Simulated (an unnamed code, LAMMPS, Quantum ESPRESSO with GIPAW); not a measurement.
# NMR parameters of a model of amorphous boron-doped silica, Si12B2O27

Which local units give which NMR lines? A small periodic model is made and every site computed. The system is an amorphous boron-doped silica of 41 atoms, Si12B2O27.

### 1. A classical quench

A glass has no crystal structure to start from, so one is made by melting and cooling. A pair potential does this in seconds, where DFT would need days.

12 SiO2 and 1 B2O3 are placed at random in a cube, melted at 2200 K and cooled at 20 K/ps under a pair potential with partial charges, then annealed from 600 K and put through a short minimisation. The parameters are a working set for making starting structures, not a validated force field for this composition.

glass.data reads:

```
glass

41 atoms
3 atom types

0 8.5132 xlo xhi
0 8.5132 ylo yhi
0 8.5132 zlo zhi

Masses

1 28.085 # Si
2 10.810 # B
3 15.999 # O

Atoms # charge

1 1 1.8900 2.9349 5.1938 1.1428
2 1 1.8900 2.2900 8.3120 7.9701
3 1 1.8900 7.0265 0.1011 1.8800
4 1 1.8900 5.1584 6.3151 8.4278
5 1 1.8900 0.5410 1.7623 2.7021
6 1 1.8900 8.1611 0.2591 6.8704
7 1 1.8900 4.0179 1.5624 7.2488
8 1 1.8900 5.8943 4.0043 2.2572
9 1 1.8900 0.6356 2.4061 5.1457
10 1 1.8900 2.2085 1.8572 6.1505
11 1 1.8900 2.9209 3.6003 6.5798
12 1 1.8900 7.3536 1.8407 6.2578
13 2 1.4175 2.8538 7.1043 4.5275
14 2 1.4175 3.5835 6.4713 6.5926
15 3 -0.9450 1.9266 6.6950 1.7711
16 3 -0.9450 0.5896 0.4429 1.2841
17 3 -0.9450 4.5754 7.1469 3.9576
18 3 -0.9450 6.7283 7.6134 6.4175
19 3 -0.9450 0.6502 7.4713 3.5574
20 3 -0.9450 6.3813 4.6998 7.2382
21 3 -0.9450 8.2342 7.5611 0.4560
22 3 -0.9450 2.1570 2.5775 0.3191
23 3 -0.9450 2.4260 0.2097 3.2533
24 3 -0.9450 4.7977 0.5897 0.5423
[... 14 lines left out ...]
39 3 -0.9450 7.1820 0.6915 3.6205
40 3 -0.9450 1.0490 5.4123 4.8157
41 3 -0.9450 1.3617 5.0373 2.1446
```

in.glass reads:

```
units metal
atom_style charge
boundary p p p
read_data glass.data
pair_style hybrid/overlay coul/dsf 0.25 8.0 buck 7.0 pedone 4.0
pair_coeff * * coul/dsf
pair_coeff 1 1 pedone 0.0 1.0 1.0 20.0 # short-range wall
pair_coeff 1 2 buck 337.7 0.29 0.0 # Si-B
pair_coeff 1 2 pedone 0.0 1.0 1.0 20.0 # short-range wall
pair_coeff 1 3 buck 50306.1 0.161 46.2978 # Si-O
pair_coeff 1 3 pedone 0.0 1.0 1.0 0.3 # short-range wall
pair_coeff 2 2 buck 484.4 0.35 0.0 # B-B
pair_coeff 2 2 pedone 0.0 1.0 1.0 20.0 # short-range wall
pair_coeff 2 3 buck 206941.81 0.124 35.0018 # B-O
pair_coeff 2 3 pedone 0.0 1.0 1.0 0.3 # short-range wall
pair_coeff 3 3 buck 9022.79 0.265 85.0921 # O-O
pair_coeff 3 3 pedone 0.0 1.0 1.0 30.0 # short-range wall
neigh_modify every 1 delay 0 check yes one 4000
minimize 1e-6 1e-6 300 3000
reset_timestep 0
timestep 0.001
velocity all create 2200 5373 mom yes rot yes
thermo_style custom step temp pe press vol density
thermo 5000
fix 1 all nvt temp 2200 2200 0.1
run 20000
unfix 1
timestep 0.002
thermo 3958
dump 1 all custom 9500 quench.dump id type xs ys zs
dump_modify 1 sort id
fix 2 all nvt temp 2200 300 0.1
run 47500
unfix 2
undump 1
thermo 2500
fix 3 all nvt temp 600 300 0.1
run 15000
unfix 3

minimize 1e-10 1e-8 2000 20000
write_dump all custom final.dump id type xs ys zs modify sort id
```

Started as:

```sh
lmp -in in.glass -log none -nocite
```

Numbers of over 12 decimals in the logs are rounded to 6 here.

Log:

```text
LAMMPS
  orthogonal box = (0 0 0) to (8.5132 8.5132 8.5132)
  41 atoms
   Step          Temp          E_pair         E_mol          TotEng         Press
         0   0             -113.81146      0             -113.81146      380587.46
       116   0             -478.05506      0             -478.05506     -34630.216
116 steps with 41 atoms
Minimization stats:
  Stopping criterion = energy tolerance
  Energy initial, next-to-last, final =
     -113.811459829646  -478.054713515163  -478.055058092474
   Step          Temp          PotEng         Press          Volume        Density
         0   2200          -478.05506     -14938.304      616.99055      2.1278181
      5000   1996.7308     -479.71115     -39616.797      616.99055      2.1278181
     10000   2361.8163     -478.8023       12662.974      616.99055      2.1278181
     15000   1694.9981     -484.33318     -8936.5142      616.99055      2.1278181
     20000   2258.5215     -482.60773     -28913.568      616.99055      2.1278181
20000 steps with 41 atoms
   Step          Temp          PotEng         Press          Volume        Density
     20000   2258.5215     -482.60773     -28913.568      616.99055      2.1278181
     23748   1867.8056     -483.23937     -10471.588      616.99055      2.1278181
     27706   1959.5011     -484.08598      4012.3087      616.99055      2.1278181
     31664   1568.9342     -483.72622     -28704.672      616.99055      2.1278181
     35622   1462.9187     -485.54084     -59994.916      616.99055      2.1278181
     39580   1333.1091     -487.16246     -3561.39        616.99055      2.1278181
     43538   1170.4286     -486.64279     -10520.435      616.99055      2.1278181
     47496   1156.7621     -487.15704      23630.593      616.99055      2.1278181
     51454   924.64375     -488.08323     -22985.93       616.99055      2.1278181
     55412   824.56704     -490.15198     -10613.629      616.99055      2.1278181
     59370   628.94316     -490.97047     -42682.689      616.99055      2.1278181
     63328   423.39099     -491.49733     -14769.603      616.99055      2.1278181
     67286   264.26542     -491.8333      -54670.128      616.99055      2.1278181
     67500   235.78268     -492.24838     -31168.495      616.99055      2.1278181
47500 steps with 41 atoms
   Step          Temp          PotEng         Press          Volume        Density
     67500   235.78268     -492.24838     -31168.495      616.99055      2.1278181
     70000   444.89739     -491.31452     -23456.001      616.99055      2.1278181
     72500   499.05637     -491.48347     -14023.802      616.99055      2.1278181
     75000   467.85958     -491.85447     -21629.695      616.99055      2.1278181
     77500   452.88791     -491.56529     -29804.123      616.99055      2.1278181
     80000   322.0197      -491.72516     -34511.729      616.99055      2.1278181
     82500   359.37979     -492.28228     -28061.389      616.99055      2.1278181
15000 steps with 41 atoms
   Step          Temp          PotEng         Press          Volume        Density
     82500   359.37979     -492.28228     -28061.389      616.99055      2.1278181
     82538   359.37979     -493.84602     -29933.557      616.99055      2.1278181
38 steps with 41 atoms
Minimization stats:
  Stopping criterion = linesearch alpha is zero
  Energy initial, next-to-last, final =
     -492.282275183368  -493.846023115197  -493.846023115197
```

### 2. Relaxation by DFT

NMR parameters follow bond lengths and angles closely, so the start is relaxed by DFT first. Cell and atoms are free.

This step: DFT, PBE, plane waves, PAW, scalar-relativistic, relaxation; PAW set soft_1 (unnamed code).

input.yaml reads:

```yaml
crystal:
  lattice:
    - [8.5132, 0.0, 0.0]
    - [0.0, 8.5132, 0.0]
    - [0.0, 0.0, 8.5132]
  atoms:
    - { symbol: Si, position: [0.290436, 0.592063, 0.111417] }
    - { symbol: Si, position: [0.393842, 0.954512, 0.181807] }
    - { symbol: Si, position: [0.723055, 0.072832, 0.342641] }
    - { symbol: Si, position: [0.818959, 0.607688, 0.984151] }
    - { symbol: Si, position: [0.073224, 0.971558, 0.386191] }
    - { symbol: Si, position: [0.688844, 0.892318, 0.662582] }
    - { symbol: Si, position: [0.484613, 0.10357, 0.858164] }
    - { symbol: Si, position: [0.75328, 0.452414, 0.330417] }
    - { symbol: Si, position: [0.086967, 0.591286, 0.437763] }
    - { symbol: Si, position: [0.156453, 0.109686, 0.725709] }
    - { symbol: Si, position: [0.519579, 0.46738, 0.875541] }
    - { symbol: Si, position: [0.099236, 0.479986, 0.799519] }
    - { symbol: B, position: [0.952524, 0.865801, 0.849516] }
    - { symbol: B, position: [0.543253, 0.592895, 0.573252] }
    - { symbol: O, position: [0.365379, 0.768566, 0.134407] }
    - { symbol: O, position: [0.237489, 0.998592, 0.287203] }
    - { symbol: O, position: [0.067802, 0.782676, 0.42542] }
    - { symbol: O, position: [0.648093, 0.609233, 0.898914] }
    - { symbol: O, position: [0.864593, 0.833001, 0.713891] }
    - { symbol: O, position: [0.917813, 0.494049, 0.862793] }
    - { symbol: O, position: [0.066537, 0.982372, 0.841037] }
    - { symbol: O, position: [0.138732, 0.291844, 0.78727] }
    - { symbol: O, position: [0.088448, 0.075842, 0.548636] }
    - { symbol: O, position: [0.397964, 0.062845, 0.023525] }
    - { symbol: O, position: [0.430155, 0.474126, 0.048895] }
    - { symbol: O, position: [0.725434, 0.262932, 0.313636] }
    - { symbol: O, position: [0.704507, 0.02939, 0.529859] }
    - { symbol: O, position: [0.130841, 0.553792, 0.623832] }
    - { symbol: O, position: [0.464243, 0.511847, 0.692784] }
    - { symbol: O, position: [0.920241, 0.496476, 0.417282] }
    - { symbol: O, position: [0.559839, 0.279874, 0.859858] }
    - { symbol: O, position: [0.609927, 0.519573, 0.442234] }
    - { symbol: O, position: [0.568298, 0.988605, 0.261128] }
    - { symbol: O, position: [0.347027, 0.08258, 0.725353] }
    - { symbol: O, position: [0.618588, 0.973133, 0.821161] }
    - { symbol: O, position: [0.911747, 0.776689, 0.980969] }
    - { symbol: O, position: [0.78272, 0.534083, 0.157334] }
    - { symbol: O, position: [0.578828, 0.751601, 0.595265] }
    - { symbol: O, position: [0.903397, 0.012268, 0.302724] }
    - { symbol: O, position: [0.185438, 0.576039, 0.946215] }
    - { symbol: O, position: [0.198496, 0.551891, 0.278943] }
  symmetry: { detect: false }
kpoints:
  mp_grid: { grid: [2, 2, 2] }
scf:
  occupations: { method: fermi_dirac, width: 0.05 }
hamiltonian:
  xc: pbe
  pseudopotentials: { kind: paw, paw: { folder: soft_1 } }
output:
  forces: true
  stress: true
relax:
  f_tol: 0.04
  max_steps: 100
  escape_saddle: false
  cell: { stress_tol: 0.4, fix: [] }
```

Started as:

```sh
dft run input.yaml --threads 4 --pin off --max-ram 16384MiB --backend cpu --events-out ev --progress --plain --runs-dir out
```

Log:

```text
Engine: dft, aarch64-unknown-linux-gnu
Pseudopotentials: kind: paw
Pseudopotential: Si, paw, valence charge 4, recommended cutoff 420 eV (normal), soft_1/Si.paw
Pseudopotential: B, paw, valence charge 3, recommended cutoff 420 eV (normal), soft_1/B.paw
Pseudopotential: O, paw, valence charge 6, recommended cutoff 420 eV (normal), soft_1/O.paw
Functional definition: PBE
  parameter kappa = 0.804
  parameter beta = 0.066725
  exchange = pbe_x(kappa = kappa, mu = beta*pi^2/3)
  correlation = pbe_c(beta = beta)
Crystal: 41 atoms, lattice volume = 616.991 Å³
Basis set: ecut = 420 eV, 12053 PW (Γ), exchange–correlation on 120×120×120 points (8 copies of the dense FFT grid, shifted against one another)
Bands: 149, of which v1, the nominal top of the filled ones, is band 108 counted from 1 (107 counted from 0)
Symmetry: 1 space group operations
k-points: 8
Non-local potential: Si, projectors of the file, l = 0: 2, l = 1: 2, l = 2: 1
Non-local potential: B, projectors of the file, l = 0: 2, l = 1: 2, l = 2: 1
Non-local potential: O, projectors of the file, l = 0: 2, l = 1: 2, l = 2: 1
PAW form: soft (Blöchl's): semilocal exchange-correlation on the pseudo side does not see the compensation charge
PAW one-centre angular grid: Si, 110 points (default); XC on 64 Gauss nodes
PAW one-centre angular grid: B, 110 points (default); XC on 64 Gauss nodes
PAW one-centre angular grid: O, 110 points (default); XC on 64 Gauss nodes
Initial density: superposition of atomic densities (chi_scale 0.1, normalization cell, long waves kept (reshape's long-wave potential 0.03 eV rms))
Initial wavefunctions: pseudopotential atomic-orbital guess
Functional: x = pbe(κ = 0.804, μ = 0.219515), c = pbe(β = 0.066725)
SCF iter   1: F=—  HF=-23325.376410 eV  |F-HF|=—  |Δ(HF+E_count)|=         —  Δρ=1.18e-1  dr2=8.01e1  ethr=3.10e-3  ⟨swp⟩=6.0  Hψ=5358  notcnv=0  defer=125
preconditioner: auto → Resta (q_TF=auto, 2.290 Å⁻¹)  ε∞=2.6  [insulator: Δε(μ)=6.422 eV  Ē_g=17.324 eV  σ=0.050 eV  W_gap=1.00  n_scr=122 (ndim 8)  ℏωp=22.0 eV  f_vac=0.155  D(μ)=0.00/eV (n_scr^D=0)  ε∞_Penn≈2.6]
SCF iter   2: F=—  HF=-23303.607835 eV  |F-HF|=—  |Δ(HF+E_count)|=    2.18e1  Δρ=4.15e-2  dr2=4.52e0  ethr=3.10e-3  ⟨swp⟩=3.9  Hψ=2956  notcnv=0  defer=272
SCF iter   3: F=—  HF=-23303.177034 eV  |F-HF|=—  |Δ(HF+E_count)|=   4.31e-1  Δρ=1.97e-2  dr2=1.44e0  ethr=2.09e-3  ⟨swp⟩=2.0  Hψ=1208  notcnv=0  defer=272
SCF iter   4: F=—  HF=-23303.173800 eV  |F-HF|=—  |Δ(HF+E_count)|=   3.23e-3  Δρ=2.47e-3  dr2=3.47e-2  ethr=6.65e-4  ⟨swp⟩=3.1  Hψ=1961  notcnv=0  defer=277
SCF iter   5: F=—  HF=-23303.184336 eV  |F-HF|=—  |Δ(HF+E_count)|=   1.05e-2  Δρ=1.49e-3  dr2=1.13e-2  ethr=1.60e-5  ⟨swp⟩=2.0  Hψ=1874  notcnv=0  defer=280
SCF iter   6: F=—  HF=-23303.186131 eV  |F-HF|=—  |Δ(HF+E_count)|=   1.80e-3  Δρ=3.53e-4  dr2=1.25e-3  ethr=5.21e-6  ⟨swp⟩=2.0  Hψ=1714  notcnv=0  defer=280
SCF iter   7: F=—  HF=-23303.186573 eV  |F-HF|=—  |Δ(HF+E_count)|=   4.42e-4  Δρ=1.33e-4  dr2=1.42e-4  ethr=5.81e-7  ⟨swp⟩=2.0  Hψ=1417  notcnv=0  defer=280
SCF iter   8: F=—  HF=-23303.186582 eV  |F-HF|=—  |Δ(HF+E_count)|=   8.49e-6  Δρ=7.77e-5  dr2=2.91e-5  ethr=6.58e-8  ⟨swp⟩=2.0  Hψ=1559  notcnv=0  defer=280
SCF iter   9: F=—  HF=-23303.185923 eV  |F-HF|=—  |Δ(HF+E_count)|=   6.59e-4  Δρ=1.59e-5  dr2=1.43e-6  ethr=1.35e-8  ⟨swp⟩=2.0  Hψ=1849  notcnv=0  defer=280
SCF iter  10: F=—  HF=-23303.185923 eV  |F-HF|=—  |Δ(HF+E_count)|=   5.89e-8  Δρ=5.21e-6  dr2=1.57e-7  ethr=6.64e-10  ⟨swp⟩=2.0  Hψ=1669  notcnv=0  defer=280
SCF iter  11: F=-23303.185923 eV  HF=-23303.185923 eV  |F-HF|=3.48e-8  |Δ(HF+E_count)|=   3.89e-9  Δρ=3.41e-6  dr2=5.53e-8  ethr=4.63e-11  ⟨swp⟩=5.0  Hψ=4284  notcnv=0
SCF 1 converged in 11 iterations: F = -23303.185923 eV  dr2 = 5.53e-8
[... from here on, the SCF cycles and remarks between the steps are left out, and one step in 2 is shown ...]
[...]
Harris-Foulkes:  -23305.468352 eV  (|F-HF|=3.76e-9)
Internal energy: -23305.468352 eV  (E = F + TS)
E sigma→0 (E₀):  -23305.468352 eV
Fermi energy:    3.859166 eV
--- Per-component energies (eV) ---
  E_band       = -1248.776775
  E_kinetic    = 5258.705152
  E_local      = -15916.418783  (includes V_loc(G=0)·N_el)
  E_nonlocal   = 1690.769090
  E_hartree    = 6039.482557
  E_xc         = -2685.102181
  E_vxc        = -3129.042795  (∫ρ·V_xc dr)
  E_paw        = -10717.986454  (= ΣΔE_a)
  E_vpaw       = -1231.776859  (= ΣTr[D̂ρ^β])
  E_aug_tail   = 0.022308  (compensation charges beyond the density's cutoff)
  E_ewald      = -6974.940042
  E_smearing   = -0.000000  (= −TS)
  E_closure    = 0.000000  (closes the sum)
  Σ components = -23305.468352   (vs F -23305.468352, Δ=0.00e0)
--- Forces (eV/Å), atoms counted from 1 ---
  atom   1  Si     0.00083710     0.00065512     0.00352671
  atom   2  Si     0.00242032    -0.00149434     0.00200873
  atom   3  Si     0.00455257    -0.00481606    -0.00724794
  atom   4  Si     0.00597711     0.00693921     0.00886058
  atom   5  Si    -0.00096548    -0.00012168     0.00039510
  atom   6  Si     0.00892203    -0.00235360     0.00477022
  atom   7  Si    -0.00521095    -0.00171990    -0.00180430
  atom   8  Si     0.00389601     0.00542809    -0.00678117
  atom   9  Si    -0.00150045     0.00801214    -0.00354619
  atom  10  Si     0.00738997    -0.00022904    -0.00687292
  atom  11  Si     0.00554066     0.00091658    -0.00403167
  atom  12  Si    -0.00609247     0.00890289     0.00412682
  atom  13  B     -0.01745311    -0.01473104    -0.00960034
  atom  14  B      0.00538040    -0.00010736     0.00003669
[...]
atom  37  O     -0.00105292    -0.00273015     0.00479091
  atom  38  O     -0.00618600    -0.00711374     0.00040525
  atom  39  O     -0.00289089     0.00200304     0.00124217
  atom  40  O      0.00093326    -0.00274296    -0.00350559
  atom  41  O      0.00128321    -0.00186837    -0.00149059
  max |Σ_I F_I| component: 8.84e-6 eV/Å
--- Stress (GPa, compression-positive) ---
        0.036219      -0.027026       0.021713
       -0.027025       0.025854      -0.021179
        0.021721      -0.021177      -0.002939
  P = ⅓ Tr σ = 0.0197 GPa (0.197 kbar)
--- Relaxed structure (9 steps of the walk, 9 accepted, 2 SCFs on fresh bases) ---
  F+E_penalty+E_count = -23305.46835220 eV   max|allowed force component| = 1.745e-2 eV/Å   (the final SCF, on the basis selected at the relaxed cell)
  cell:  # Å, volume = 589.5633 Å³
    - [8.604376, -0.510182, 0.341058]
    - [-0.510182, 8.465613, -0.217217]
    - [0.341058, -0.217217, 8.140947]
  atoms:
    - { symbol: Si, position: [0.281546, 0.597318, 0.094831] }
    - { symbol: Si, position: [0.412618, 0.951519, 0.190541] }
    - { symbol: Si, position: [0.748611, 0.062254, 0.336388] }
    - { symbol: Si, position: [0.824818, 0.602370, 0.981048] }
    - { symbol: Si, position: [0.076902, 0.967443, 0.392402] }
    - { symbol: Si, position: [0.682770, 0.893866, 0.658913] }
    - { symbol: Si, position: [0.466513, 0.101680, 0.859893] }
    - { symbol: Si, position: [0.769537, 0.434028, 0.329719] }
    - { symbol: Si, position: [0.076573, 0.597888, 0.436968] }
    - { symbol: Si, position: [0.143096, 0.128115, 0.738276] }
    - { symbol: Si, position: [0.516848, 0.455336, 0.871243] }
    - { symbol: Si, position: [0.101222, 0.497349, 0.788017] }
    - { symbol: B, position: [0.927637, 0.891072, 0.868491] }
    - { symbol: B, position: [0.562612, 0.572888, 0.563971] }
    - { symbol: O, position: [0.385967, 0.766925, 0.122826] }
    - { symbol: O, position: [0.259533, 0.988749, 0.314227] }
    - { symbol: O, position: [0.038671, 0.780102, 0.432046] }
    - { symbol: O, position: [0.651479, 0.596364, 0.919089] }
    - { symbol: O, position: [0.843223, 0.857831, 0.732222] }
    - { symbol: O, position: [0.914380, 0.496615, 0.837859] }
    - { symbol: O, position: [0.036062, 1.022362, 0.878116] }
    - { symbol: O, position: [0.141279, 0.315664, 0.786644] }
    - { symbol: O, position: [0.079393, 0.085515, 0.557478] }
    - { symbol: O, position: [0.404397, 0.078181, 0.050374] }
    - { symbol: O, position: [0.386857, 0.455111, 0.029433] }
    - { symbol: O, position: [0.753574, 0.244953, 0.284618] }
    - { symbol: O, position: [0.713774, 0.039125, 0.533664] }
    - { symbol: O, position: [0.154963, 0.574136, 0.608939] }
[...]
- { symbol: O, position: [0.813467, 0.529986, 0.161965] }
    - { symbol: O, position: [0.608920, 0.733363, 0.561541] }
    - { symbol: O, position: [0.927726, 0.00889246, 0.291186] }
    - { symbol: O, position: [0.178386, 0.609810, 0.937291] }
    - { symbol: O, position: [0.184732, 0.550579, 0.270171] }
[key lines of the parts left out:]
SCF converged after 4 iterations
Free energy (F): -23305.468352 eV
```

Run time: 2 min. Hardware: 4 threads of Arm Neoverse V2, shared host; peak memory 2.2 GiB.

Step by step:

```tsv
step	energy less that of the first step (eV)	largest force component (eV/Å)	pressure (GPa)	volume (Å³)
1	0.0000	1.5658	-4.68	616.99
2	-1.1115	0.7703	-2.51	611.28
3	-1.8458	0.5879	0.96	592.72
4	-2.1570	0.2433	0.25	586.61
5	-2.2135	0.1749	-0.04	587.90
6	-2.2198	0.1600	0.02	587.65
7	-2.2254	0.0221	-0.01	587.61
8*	-2.2680	0.0224	0.07	587.61
9	-2.2751	0.0692	0.00	589.77
10	-2.2776	0.0175	0.00	589.56
11*	-2.2824	0.0175	0.02	589.56
```

Relaxation steps marked * repeat the geometry before them on a plane-wave basis chosen anew for their cell, so energy and pressure can jump there.

```tsv
cell as run	before	after	change
a (Å)	8.513	8.626	+1.3 %
b (Å)	8.513	8.484	-0.3 %
c (Å)	8.513	8.151	-4.3 %
α (°)	90.00	93.13	+3.5 %
β (°)	90.00	85.25	-5.3 %
γ (°)	90.00	96.89	+7.7 %
volume (Å³/atom)	15.05	14.38	-4.4 %
```

The atoms that moved most (Å, as changes of fractional coordinates times the final cell):

```tsv
atom	dx	dy	dz	length
O21	-0.270	0.346	0.283	0.522
O35	-0.415	-0.116	-0.097	0.442
O25	-0.369	-0.135	-0.169	0.428
O38	0.257	-0.162	-0.260	0.400
O32	-0.004	-0.360	-0.081	0.369
O26	0.241	-0.160	-0.223	0.365
B13	-0.221	0.223	0.141	0.343
O16	0.204	-0.100	0.230	0.323
```

(Part 1 of 3 ends here.)

[Banner, clock, file and message-heading lines were taken out of the pw.x and gipaw.x logs.]

[Logs are printed without paths, hosts, clocks, repeated set-up lines and the standing remarks that a program may print on its own settings, such as how far it seeks lower states.]

[Hosts, paths, dates, database ids (printed as entryN), source tags and the programs' standing remarks are cut or masked in the printed files.]

[Where a shifted k mesh is named, it is that of the shielding runs; field gradients and relaxations by the unnamed code can have run on the unshifted mesh.]

[This study's Quantum ESPRESSO runs used a patched development version (8.0dev).]
